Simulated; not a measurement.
# Thickness series of a TaC/AlN/ZrN junction, part 2 of 6

How fast does the current through TaC/AlN/ZrN fall with each added layer? The lower electrode is TaC rock salt(111), the upper one ZrN rock salt(111); the barrier is AlN wurtzite(0001) (whole bilayers). In the first transport cell, after relaxation, the nearest pair of electrode and barrier is C–N at 3.13 Å, at a slant, too long for a bond, at the lower face and N–Al at 1.92 Å, along the normal, at the upper one. A gap without bonds adds to the barrier. All share a net of side 3.149 Å, which strains the lower electrode by -0.6 %, the upper one by -3.2 % and the barrier by +0.6 %, against typed lattice constants near PBE's. The first steps treat the bulk electrodes alone.

PBE DFT, plane waves, PAW files (the session's first sound run).

So far: Starting point; Layer spacing of the electrode, electrode TaC rock salt(111).

**3. The strained electrode, electrode ZrN rock salt(111)**

System of this step: ZrN. The structure is trigonal, space group R-3m (No. 166). The conventional cell has a = 3.149 Å, b = 3.149 Å, c = 8.145 Å, α = 90.00°, β = 90.00°, γ = 120.00°. Nearest to Zr lie 6 N at 2.27 Å. Nearest to N lie 6 Zr at 2.27 Å. Farther neighbours and most contacts between anions are not listed.

The electrode is held to the junction's net and relaxed along the normal; its spacing is used for the ideal lead layers.

input.yaml reads:

```yaml
crystal:
  lattice:
    - [3.149, 0.0, 0.0]
    - [-1.5745, 2.7271139965, 0.0]
    - [0.0, 0.0, 8.1452270752]
  atoms:
    - { symbol: Zr, position: [0.0, 0.0, 0.0] }
    - { symbol: "N", position: [0.3333333333, 0.6666666667, 0.1666666667] }
    - { symbol: Zr, position: [0.6666666667, 0.3333333333, 0.3333333333] }
    - { symbol: "N", position: [0.0, 0.0, 0.5] }
    - { symbol: Zr, position: [0.3333333333, 0.6666666667, 0.6666666667] }
    - { symbol: "N", position: [0.6666666667, 0.3333333333, 0.8333333333] }
kpoints:
  mp_grid: { grid: [12, 12, 4] }
scf:
  occupations: { method: fermi_dirac, width: 0.1 }
  max_iter: 150
hamiltonian:
  xc: pbe
relax:
  f_tol: 0.01
  max_steps: 40
  cell: { fix: [a, b, angles] }
```

Command:

```console
$ dft run input.yaml --threads 4 --pin off --max-ram 10240MiB --backend cpu --events-out ev --progress --plain --runs-dir out
```

Numbers of over 12 decimals in the logs are rounded to 6 here.

Log:

```text
[...]
Crystal: 6 atoms, lattice volume = 69.949 Å³
Basis set: ecut = 420 eV, 1359 PW (Γ), exchange–correlation on 48×48×120 points (8 copies of the dense FFT grid, shifted against one another)
Bands: 32, of which v1, the nominal top of the filled ones, is band 26 counted from 1 (25 counted from 0)
Symmetry: 36 space group operations
[...]
k-points: 69 of 576
[...]
SCF iter   1: F=—  HF=-13713.766604 eV  |F-HF|=—  |Δ(HF+E_count)|=         —  Δρ=1.70e-3  dr2=1.87e-3  ethr=1.77e-3  ⟨swp⟩=4.7  Hψ=8493  notcnv=0
[...]
SCF iter   6: F=-13713.764635 eV  HF=-13713.764635 eV  |F-HF|=1.40e-9  |Δ(HF+E_count)|=   3.06e-8  Δρ=3.20e-6  dr2=4.12e-9  ethr=1.96e-10  ⟨swp⟩=4.0  Hψ=6942  notcnv=0
SCF 1 converged in 6 iterations: F = -13713.764635 eV  dr2 = 4.12e-9
[...]
relax step   1: F+E_penalty+E_count = -13713.76463524 eV  Δ(F+E_penalty+E_count) = +0.000e0 eV  max|allowed force component| = 4.233e-27 eV/Å  Δτ_max = 0.0000 Å  P = +10.692 GPa  Ω = 69.949 Å³  fix = [a, b, alpha, beta, gamma]  reactions: a +15.479, b +15.479 GPa  (6 SCF iters, dr2 threshold 1.00e-7 eV, accepted)
Crystal: 6 atoms, lattice volume = 70.257 Å³
[...]
SCF iter   4: F=-13713.764082 eV  HF=-13713.764082 eV  |F-HF|=1.09e-10  |Δ(HF+E_count)|=   3.33e-6  Δρ=1.77e-5  dr2=1.62e-7  ethr=1.18e-9  ⟨swp⟩=2.9  Hψ=9096  notcnv=0
SCF 2 converged in 4 iterations: F = -13713.764082 eV  dr2 = 1.62e-7
relax step   2: F+E_penalty+E_count = -13713.76408203 eV  Δ(F+E_penalty+E_count) = +5.532e-4 eV  max|allowed force component| = 5.057e-27 eV/Å  Δτ_max = 0.0000 Å  P = +9.400 GPa  Ω = 70.257 Å³  energy of the carried Pulay correction = -7.061e-4 eV  fix = [a, b, alpha, beta, gamma]  reactions: a +14.577, b +14.577 GPa  (4 SCF iters, dr2 threshold 6.00e-7 eV, accepted)
Crystal: 6 atoms, lattice volume = 70.115 Å³
[...]
SCF iter   4: F=-13713.764831 eV  HF=-13713.764831 eV  |F-HF|=2.49e-9  |Δ(HF+E_count)|=   5.72e-7  Δρ=7.47e-6  dr2=3.19e-8  ethr=1.18e-9  ⟨swp⟩=2.2  Hψ=8313  notcnv=0
SCF 3 converged in 4 iterations: F = -13713.764831 eV  dr2 = 3.19e-8
relax step   3: F+E_penalty+E_count = -13713.76483080 eV  Δ(F+E_penalty+E_count) = -7.488e-4 eV  max|allowed force component| = 7.374e-26 eV/Å  Δτ_max = 0.0000 Å  P = +9.991 GPa  Ω = 70.115 Å³  energy of the carried Pulay correction = -3.816e-4 eV  fix = [a, b, alpha, beta, gamma]  reactions: a +14.989, b +14.989 GPa  (4 SCF iters, dr2 threshold 6.00e-7 eV, accepted)
[...]
SCF iter   5: F=-13713.765220 eV  HF=-13713.765220 eV  |F-HF|=1.82e-12  |Δ(HF+E_count)|=  5.28e-11  Δρ=8.01e-8  dr2=1.09e-12  ethr=1.00e-12  ⟨swp⟩=4.0  Hψ=7812  notcnv=0
SCF 4 converged in 5 iterations: F = -13713.765220 eV  dr2 = 1.09e-12
relax step   4: F+E_penalty+E_count = -13713.76522036 eV  Δ(F+E_penalty+E_count) = -3.896e-4 eV  max|allowed force component| = 1.758e-28 eV/Å  Δτ_max = 0.0000 Å  P = +9.999 GPa  Ω = 70.115 Å³  fix = [a, b, alpha, beta, gamma]  reactions: a +14.993, b +14.993 GPa  stress off target by 1.13e-2 GPa on what of the cell is left free  SCF on the basis re-selected at this cell (its energy is not comparable with the rows above)  (5 SCF iters)
basis re-selected at this cell: Δ(F+E_penalty+E_count) = -3.896e-4 eV, ΔP = +0.008 GPa vs the last step (what re-selecting the basis moved, of the pressure what is left beyond the Pulay correction that the steps carried, after the strain that the cell walked since its last selection, with what the two solves' SCF thresholds leave and, on support functions, any second-order correction that the steps lacked; it is no m [...]
SCF converged after 5 iterations
Free energy (F): -13713.765220 eV
[...]
Internal energy: -13713.704711 eV  (E = F + TS)
E sigma→0 (E₀):  -13713.734966 eV
Entropy (-TS):   -0.060509 eV (-10.085 meV/atom)
Fermi energy:    18.215966 eV
[...]
--- Stress (GPa, compression-positive) ---
       14.993254       0.000000       0.000000
       -0.000000      14.993254       0.000000
        0.000000       0.000000       0.011315
  P = ⅓ Tr σ = 9.9993 GPa (99.993 kbar)
--- Relaxed structure (3 steps of the walk, 3 accepted, 1 SCFs on fresh bases) ---
[...]
cell:  # Å, volume = 70.1148 Å³
    - [3.149000, 0, 0]
    - [-1.574500, 2.727114, 0]
    - [0, 0, 8.164583]
  atoms:
    - { symbol: Zr, position: [0, 0, 0] }
    - { symbol: N, position: [0.333333, 0.666667, 0.166667] }
    - { symbol: Zr, position: [0.666667, 0.333333, 0.333333] }
    - { symbol: N, position: [0, 0, 0.5] }
    - { symbol: Zr, position: [0.333333, 0.666667, 0.666667] }
    - { symbol: N, position: [0.666667, 0.333333, 0.833333] }
```

It took 7.5 s on 4 threads of Arm Neoverse V1, shared host; peak memory 0.47 GiB; 28 s of CPU time.

This run has no spin polarisation although its electron count is odd.

Step by step:

```
step  energy less that of the first step (eV)  largest force component (eV/Å)  pressure (GPa)  volume (Å³)
   1                                   0.0000                          0.0000           10.69        69.95
   2                                   0.0006                          0.0000            9.40        70.26
   3                                  -0.0002                          0.0000            9.99        70.11
  4*                                  -0.0006                          0.0000           10.00        70.11
```

Relaxation steps marked * repeat the geometry before them on a plane-wave basis chosen anew for their cell, so energy and pressure can jump there.

Forces are held to the 36 operations that the run works with; a distortion that breaks them can't arise in this run.

```
conventional cell, symmetrised  before  after  change
                         a (Å)   3.149  3.149  -0.0 %
                         b (Å)   3.149  3.149  -0.0 %
                         c (Å)   8.145  8.165  +0.2 %
              volume (Å³/atom)   11.66  11.69  +0.2 %
```

Final coordinates:

```xyz
6
Lattice="3.1490 0.0000 0.0000 -1.5745 2.7271 0.0000 0.0000 0.0000 8.1646" Properties=species:S:1:pos:R:3 pbc="T T T"
Zr    0.0000    0.0000    0.0000
N     0.0000    1.8181    1.3608
Zr    1.5745    0.9090    2.7215
N     0.0000    0.0000    4.0823
Zr    0.0000    1.8181    5.4431
N     1.5745    0.9090    6.8038
```

This step gave:

```
free energy  : -13713.7652 eV
Fermi energy : 18.22 eV
pressure     : 9.999 GPa
```

**4. Relaxing the interfaces**

System of this step: TaC/AlN/ZrN. The cell holds 16 atoms: 2 Ta, 2 C, 6 N, 4 Al and 2 Zr. Cell: a = 3.149 Å, b = 3.149 Å, c = 35.126 Å, α = 90.0°, β = 90.0°, γ = 120.0°. Vacuum lies along c.

Tunnelling depends exponentially on distance, so the interfaces are relaxed first. A short slab in vacuum serves: only the barrier and the layers next to it are taken over, and later cells can add or drop layers in the barrier's middle. The dipole correction removes the field that unlike faces would set up across the vacuum.

input.yaml reads:

```yaml
crystal:
  lattice:
    - [3.149, 0.0, 0.0]
    - [-1.5745, 2.7271139965, 0.0]
    - [0.0, 0.0, 35.1264043503]
  atoms:
    - { symbol: Ta, position: [0.33333333, 0.66666667, 0.2277489014] }
    - { symbol: C, position: [0.66666667, 0.33333333, 0.2647196117] }
    - { symbol: Ta, position: [0.0, 0.0, 0.3016903219] }
    - { symbol: C, position: [0.33333333, 0.66666667, 0.3386610322] }
    - { symbol: "N", position: [0.66666667, 0.33333333, 0.3699765062] }
    - { symbol: Al, position: [0.0, 0.0, 0.3867685164] }
    - { symbol: "N", position: [0.0, 0.0, 0.4411290921] }
    - { symbol: Al, position: [0.66666667, 0.33333333, 0.4579211024] }
    - { symbol: "N", position: [0.66666667, 0.33333333, 0.5122816781] }
    - { symbol: Al, position: [0.0, 0.0, 0.5290736883] }
    - { symbol: "N", position: [0.0, 0.0, 0.583434264] }
    - { symbol: Al, position: [0.66666667, 0.33333333, 0.6002262743] }
    - { symbol: "N", position: [0.66666667, 0.33333333, 0.6563094413] }
    - { symbol: Zr, position: [0.0, 0.0, 0.6949566604] }
    - { symbol: "N", position: [0.33333333, 0.66666667, 0.7336038795] }
    - { symbol: Zr, position: [0.66666667, 0.33333333, 0.7722510986] }
kpoints:
  mp_grid: { grid: [8, 8, 1] }
scf:
  occupations: { method: fermi_dirac, width: 0.1 }
  max_iter: 150
hamiltonian:
  xc: pbe
efield:
  axis: 3
  dipole_correction: true
relax:
  f_tol: 0.04
  max_steps: 60
output:
  forces: true
```

Log:

```text
[...]
Crystal: 16 atoms, lattice volume = 301.654 Å³
Basis set: ecut = 420 eV, 5841 PW (Γ), exchange–correlation on 48×48×480 points (8 copies of the dense FFT grid, shifted against one another)
Bands: 66, of which v1, the nominal top of the filled ones, is band 50 counted from 1 (49 counted from 0)
Symmetry: 6 space group operations
[...]
k-points: 10 of 64 (time reversal used)
[...]
SCF iter   1: F=—  HF=-33196.054819 eV  |F-HF|=—  |Δ(HF+E_count)|=         —  Δρ=8.74e-3  dr2=8.35e0  ethr=1.77e-3  p=0.009 e·Å  D=5.40e-3 V/Å  ΔV_dip=-0.19 eV  dr2_dipole=7.08e0  V_vac-E_F(+/−)=5.13/5.31 eV  ⟨swp⟩=8.6  Hψ=3274  notcnv=0  defer=17
efield: sawtooth ramp at fractional position 0.9500 (placed from the atoms, in the widest stretch of the axis that holds none; the zero of the levels goes with the place), width 0.1000; the density the first Hamiltonian is built on has a dipole p = 0.009 e·Å; the dipole correction subtracts the counter field D = 5.40e-3 V/Å, which shifts the + side's vacuum level by -0.19 eV against the − side's; the planar-averaged density in the ramp window peaks in size at 1.0e-4 e/Å³
[...]
SCF iter   2: F=—  HF=-33195.984299 eV  |F-HF|=—  |Δ(HF+E_count)|=   7.05e-2  Δρ=1.54e-2  dr2=1.03e1  ethr=1.77e-3  p=0.017 e·Å  D=1.01e-2 V/Å  ΔV_dip=-0.35 eV  dr2_dipole=3.32e0  V_vac-E_F(+/−)=4.47/4.82 eV  ⟨swp⟩=2.9  Hψ=990  notcnv=0  defer=28
[...]
SCF iter   8: F=-33195.853100 eV  HF=-33195.853141 eV  |F-HF|=4.08e-5  |Δ(HF+E_count)|=   4.34e-6  Δρ=7.23e-5  dr2=3.61e-5  ethr=4.00e-8  p=0.018 e·Å  D=1.11e-2 V/Å  ΔV_dip=-0.39 eV  dr2_dipole=1.31e-5  V_vac-E_F(+/−)=4.43/4.82 eV  ⟨swp⟩=3.5  Hψ=2564  notcnv=0
WARN: efield: at this solve's end the planar-averaged density reaches 1.26e-5 e/Å³ inside the ramp window [0.9215, 0.0785] (bound 1e-5 e/Å³), and -3.30e-6 e/Å³ on another of its planes; the window's nearer edge stands 5.24 Å from this solve's nearest atom along the axis. Its work functions, free energy, forces, stress, dipole, levels and responses can be off, and this figure does not tell by how much. A short vacuum, a low `basis.ecutwfc` or `basis.ecutrho_ratio` and negative occupations (`scf.occupations.method`) can put density there. See the manual's quickstart, § The vacuum guard
SCF 1 converged in 8 iterations: F = -33195.853100 eV  dr2 = 3.61e-5
[...]
relax step   1: F+E_penalty+E_count = -33195.85310036 eV  Δ(F+E_penalty+E_count) = +0.000e0 eV  max|allowed force component| = 3.703e0 eV/Å  Δτ_max = 0.0000 Å  (8 SCF iters, dr2 threshold 4.00e-5 eV, accepted)
[...]
SCF iter   1: F=—  HF=-33198.616056 eV  |F-HF|=—  |Δ(HF+E_count)|=         —  Δρ=2.29e-2  dr2=5.95e1  ethr=3.10e-3  p=0.018 e·Å  D=1.11e-2 V/Å  ΔV_dip=-0.39 eV  dr2_dipole=5.52e1  V_vac-E_F(+/−)=4.55/4.94 eV  ⟨swp⟩=5.5  Hψ=2179  notcnv=0  defer=14
efield: sawtooth ramp at fractional position 0.9500 (handed on by an earlier solve), width 0.1000; the density the first Hamiltonian is built on has a dipole p = 0.018 e·Å; the dipole correction subtracts the counter field D = 1.11e-2 V/Å, which shifts the + side's vacuum level by -0.39 eV against the − side's; the planar-averaged density in the ramp window peaks in size at 1.7e-5 e/Å³
[...]
SCF iter   2: F=—  HF=-33198.185939 eV  |F-HF|=—  |Δ(HF+E_count)|=   4.30e-1  Δρ=1.93e-2  dr2=2.05e1  ethr=3.10e-3  p=0.022 e·Å  D=1.32e-2 V/Å  ΔV_dip=-0.46 eV  dr2_dipole=1.13e1  V_vac-E_F(+/−)=4.11/4.57 eV  ⟨swp⟩=3.3  Hψ=1251  notcnv=0  defer=40
[...]
SCF iter   8: F=-33197.882698 eV  HF=-33197.882797 eV  |F-HF|=9.82e-5  |Δ(HF+E_count)|=   5.11e-6  Δρ=8.69e-5  dr2=8.54e-5  ethr=1.00e-7  p=0.014 e·Å  D=8.19e-3 V/Å  ΔV_dip=-0.29 eV  dr2_dipole=2.10e-5  V_vac-E_F(+/−)=4.42/4.71 eV  ⟨swp⟩=3.8  Hψ=2607  notcnv=0
[...]
SCF 2 converged in 8 iterations: F = -33197.882698 eV  dr2 = 8.54e-5
relax step   2: F+E_penalty+E_count = -33197.88269832 eV  Δ(F+E_penalty+E_count) = -2.030e0 eV  max|allowed force component| = 3.751e0 eV/Å  Δτ_max = 0.1950 Å  (8 SCF iters, dr2 threshold 1.00e-4 eV, accepted)
SCF iter   1: F=—  HF=-33199.092132 eV  |F-HF|=—  |Δ(HF+E_count)|=         —  Δρ=1.55e-2  dr2=1.40e1  ethr=3.10e-3  p=0.014 e·Å  D=8.19e-3 V/Å  ΔV_dip=-0.29 eV  dr2_dipole=8.98e0  V_vac-E_F(+/−)=4.57/4.85 eV  ⟨swp⟩=4.5  Hψ=1714  notcnv=0  defer=13
[...]
SCF iter   7: F=-33198.803606 eV  HF=-33198.803637 eV  |F-HF|=3.09e-5  |Δ(HF+E_count)|=   4.64e-6  Δρ=4.29e-5  dr2=3.56e-5  ethr=1.00e-7  p=0.014 e·Å  D=8.33e-3 V/Å  ΔV_dip=-0.29 eV  dr2_dipole=4.15e-7  V_vac-E_F(+/−)=4.45/4.74 eV  ⟨swp⟩=3.9  Hψ=2470  notcnv=0
[...]
SCF 3 converged in 7 iterations: F = -33198.803606 eV  dr2 = 3.56e-5
[...]
relax step   3: F+E_penalty+E_count = -33198.80360637 eV  Δ(F+E_penalty+E_count) = -9.209e-1 eV  max|allowed force component| = 2.072e0 eV/Å  Δτ_max = 0.1947 Å  (7 SCF iters, dr2 threshold 1.00e-4 eV, accepted)
[...]
relax step   4: F+E_penalty+E_count = -33199.26896597 eV  Δ(F+E_penalty+E_count) = -4.654e-1 eV  max|allowed force component| = 5.442e-1 eV/Å  Δτ_max = 0.2000 Å  (7 SCF iters, dr2 threshold 1.00e-4 eV, accepted)
[...]
relax step   5: F+E_penalty+E_count = -33199.36729889 eV  Δ(F+E_penalty+E_count) = -9.833e-2 eV  max|allowed force component| = 6.927e-1 eV/Å  Δτ_max = 0.2000 Å  (7 SCF iters, dr2 threshold 2.04e-5 eV, accepted)
[...]
relax step   6: F+E_penalty+E_count = -33199.41616379 eV  Δ(F+E_penalty+E_count) = -4.886e-2 eV  max|allowed force component| = 1.257e-1 eV/Å  Δτ_max = 0.1042 Å  (7 SCF iters, dr2 threshold 3.31e-5 eV, accepted)
[...]
relax step   7: F+E_penalty+E_count = -33199.42041496 eV  Δ(F+E_penalty+E_count) = -4.251e-3 eV  max|allowed force component| = 1.775e-1 eV/Å  Δτ_max = 0.0809 Å  (11 SCF iters, accepted)
[...]
relax step   8: F+E_penalty+E_count = -33199.42585918 eV  Δ(F+E_penalty+E_count) = -5.444e-3 eV  max|allowed force component| = 5.333e-2 eV/Å  Δτ_max = 0.0494 Å  (8 SCF iters, dr2 threshold 1.97e-6 eV, accepted)
SCF iter   1: F=—  HF=-33199.427900 eV  |F-HF|=—  |Δ(HF+E_count)|=         —  Δρ=1.45e-3  dr2=2.87e-2  ethr=1.23e-4  p=0.015 e·Å  D=8.99e-3 V/Å  ΔV_dip=-0.32 eV  dr2_dipole=1.25e-4  V_vac-E_F(+/−)=4.49/4.80 eV  ⟨swp⟩=2.3  Hψ=1267  notcnv=0  defer=42
[...]
SCF iter   7: F=-33199.426175 eV  HF=-33199.426175 eV  |F-HF|=7.49e-9  |Δ(HF+E_count)|=   1.57e-7  Δρ=3.91e-6  dr2=8.41e-8  ethr=1.00e-10  p=0.015 e·Å  D=9.03e-3 V/Å  ΔV_dip=-0.32 eV  dr2_dipole=1.46e-8  V_vac-E_F(+/−)=4.48/4.80 eV  ⟨swp⟩=5.1  Hψ=2443  notcnv=0
[...]
SCF 9 converged in 7 iterations: F = -33199.426175 eV  dr2 = 8.41e-8
relax step   9: F+E_penalty+E_count = -33199.42617511 eV  Δ(F+E_penalty+E_count) = -3.159e-4 eV  max|allowed force component| = 2.188e-2 eV/Å  Δτ_max = 0.0182 Å  (7 SCF iters, accepted)
SCF converged after 7 iterations
Free energy (F): -33199.426175 eV
[...]
Internal energy: -33199.191458 eV  (E = F + TS)
E sigma→0 (E₀):  -33199.308817 eV
Entropy (-TS):   -0.234717 eV (-14.670 meV/atom)
Fermi energy:    5.702322 eV
Dipole field:    D = 0.008902 V/Å  (p = 0.014841 e·Å, saw-weighted, corrected)
Work function:   Φ+ = 4.4818 eV   Φ− = 4.7944 eV
Levels:          The Fermi level and band energies are counted from a zero that moves with the ramp; work functions are not
Vacuum region:   at the solve's end the planar-averaged density reaches 2.75e-5 e/Å³ inside the ramp window [0.9215, 0.0785] (bound 1e-5 e/Å³)
[...]
--- Forces (eV/Å), atoms counted from 1 ---
  atom   1  Ta     0.00000000    -0.00000000     0.01121158
  atom   2  C     -0.00000000     0.00000000    -0.00484326
  atom   3  Ta     0.00000000    -0.00000000    -0.02188108
  atom   4  C      0.00000000    -0.00000000     0.01181416
  atom   5  N      0.00000000     0.00000000     0.00043346
  atom   6  Al    -0.00000000     0.00000000    -0.00519580
  atom   7  N      0.00000000    -0.00000000     0.00782468
  atom   8  Al     0.00000000    -0.00000000     0.00053001
  atom   9  N      0.00000000     0.00000000     0.00224492
  atom  10  Al    -0.00000000     0.00000000     0.00437823
  atom  11  N      0.00000000     0.00000000    -0.00237143
  atom  12  Al     0.00000000    -0.00000000     0.00552548
  atom  13  N     -0.00000000     0.00000000    -0.01631436
  atom  14  Zr    -0.00000000     0.00000000     0.01082615
  atom  15  N      0.00000000    -0.00000000     0.00075542
  atom  16  Zr     0.00000000     0.00000000    -0.00498946
  max |Σ_I F_I| component: 5.13e-5 eV/Å
--- Relaxed structure (9 steps of the walk, 9 accepted, 0 SCFs on fresh bases) ---
  F+E_penalty+E_count = -33199.42617511 eV   max|allowed force component| = 2.188e-2 eV/Å
  atoms:
    - { symbol: Ta, position: [0.333333, 0.666667, 0.212008] }
    - { symbol: C, position: [0.666667, 0.333333, 0.242105] }
    - { symbol: Ta, position: [-1.3748494531896653e-17, -9.251858504075414e-18, 0.285601] }
    - { symbol: C, position: [0.333333, 0.666667, 0.313983] }
    - { symbol: N, position: [0.666667, 0.333333, 0.386597] }
    - { symbol: Al, position: [3.066152024544632e-17, -9.251858504077148e-18, 0.394778] }
    - { symbol: N, position: [3.5392758944369894e-17, -9.251858504077212e-18, 0.451706] }
    - { symbol: Al, position: [0.666667, 0.333333, 0.465753] }
    - { symbol: N, position: [0.666667, 0.333333, 0.521094] }
    - { symbol: Al, position: [3.012117522468769e-17, -9.251858504077212e-18, 0.536790] }
    - { symbol: N, position: [3.142241906711214e-17, -9.25185850407722e-18, 0.591857] }
    - { symbol: Al, position: [0.666667, 0.333333, 0.607722] }
    - { symbol: N, position: [0.666667, 0.333333, 0.662397] }
    - { symbol: Zr, position: [1.2547282563874423e-17, -9.251858504077225e-18, 0.693136] }
    - { symbol: N, position: [0.333333, 0.666667, 0.733564] }
    - { symbol: Zr, position: [0.666667, 0.333333, 0.771662] }
```

Run time: 41 s. Hardware: 4 threads; peak memory 0.84 GiB.

The steps of the relaxation:

```
step  energy less that of the first step (eV)  largest force component (eV/Å)
   1                                   0.0000                          3.7035
   2                                  -2.0296                          3.7511
   3                                  -2.9505                          2.0724
   4                                  -3.4159                          0.5442
   5                                  -3.5142                          0.6927
   6                                  -3.5631                          0.1257
   7                                  -3.5673                          0.1775
   8                                  -3.5728                          0.0533
   9                                  -3.5731                          0.0219
```

Forces are held to the 6 operations that the run works with; a distortion that breaks them can't arise in this run.

The atoms that moved most (Å):

```
atom     dx     dy      dz  length
  C4  0.000  0.000  -0.867   0.867
  C2  0.000  0.000  -0.794   0.794
  N5  0.000  0.000   0.584   0.584
 Ta3  0.000  0.000  -0.565   0.565
 Ta1  0.000  0.000  -0.553   0.553
  N7  0.000  0.000   0.372   0.372
  N9  0.000  0.000   0.310   0.310
 N11  0.000  0.000   0.296   0.296
```

This step gave:

```
free energy  : -33199.4262 eV
Fermi energy : 5.702 eV
```

The largest force component on a free atom ends at 0.022 eV/Å. At one or more of this run's solves the program warned of density in the dipole ramp over its bound, where dipole, forces and levels can be off.

[end of part 2 of 6]

[Logs are printed without paths, hosts, clocks, repeated set-up lines and the standing remarks that a program may print on its own settings, such as how far it seeks lower states.]

[Hosts, paths, dates, database ids (printed as entryN), source tags and the programs' standing remarks are cut or masked in the printed files.]
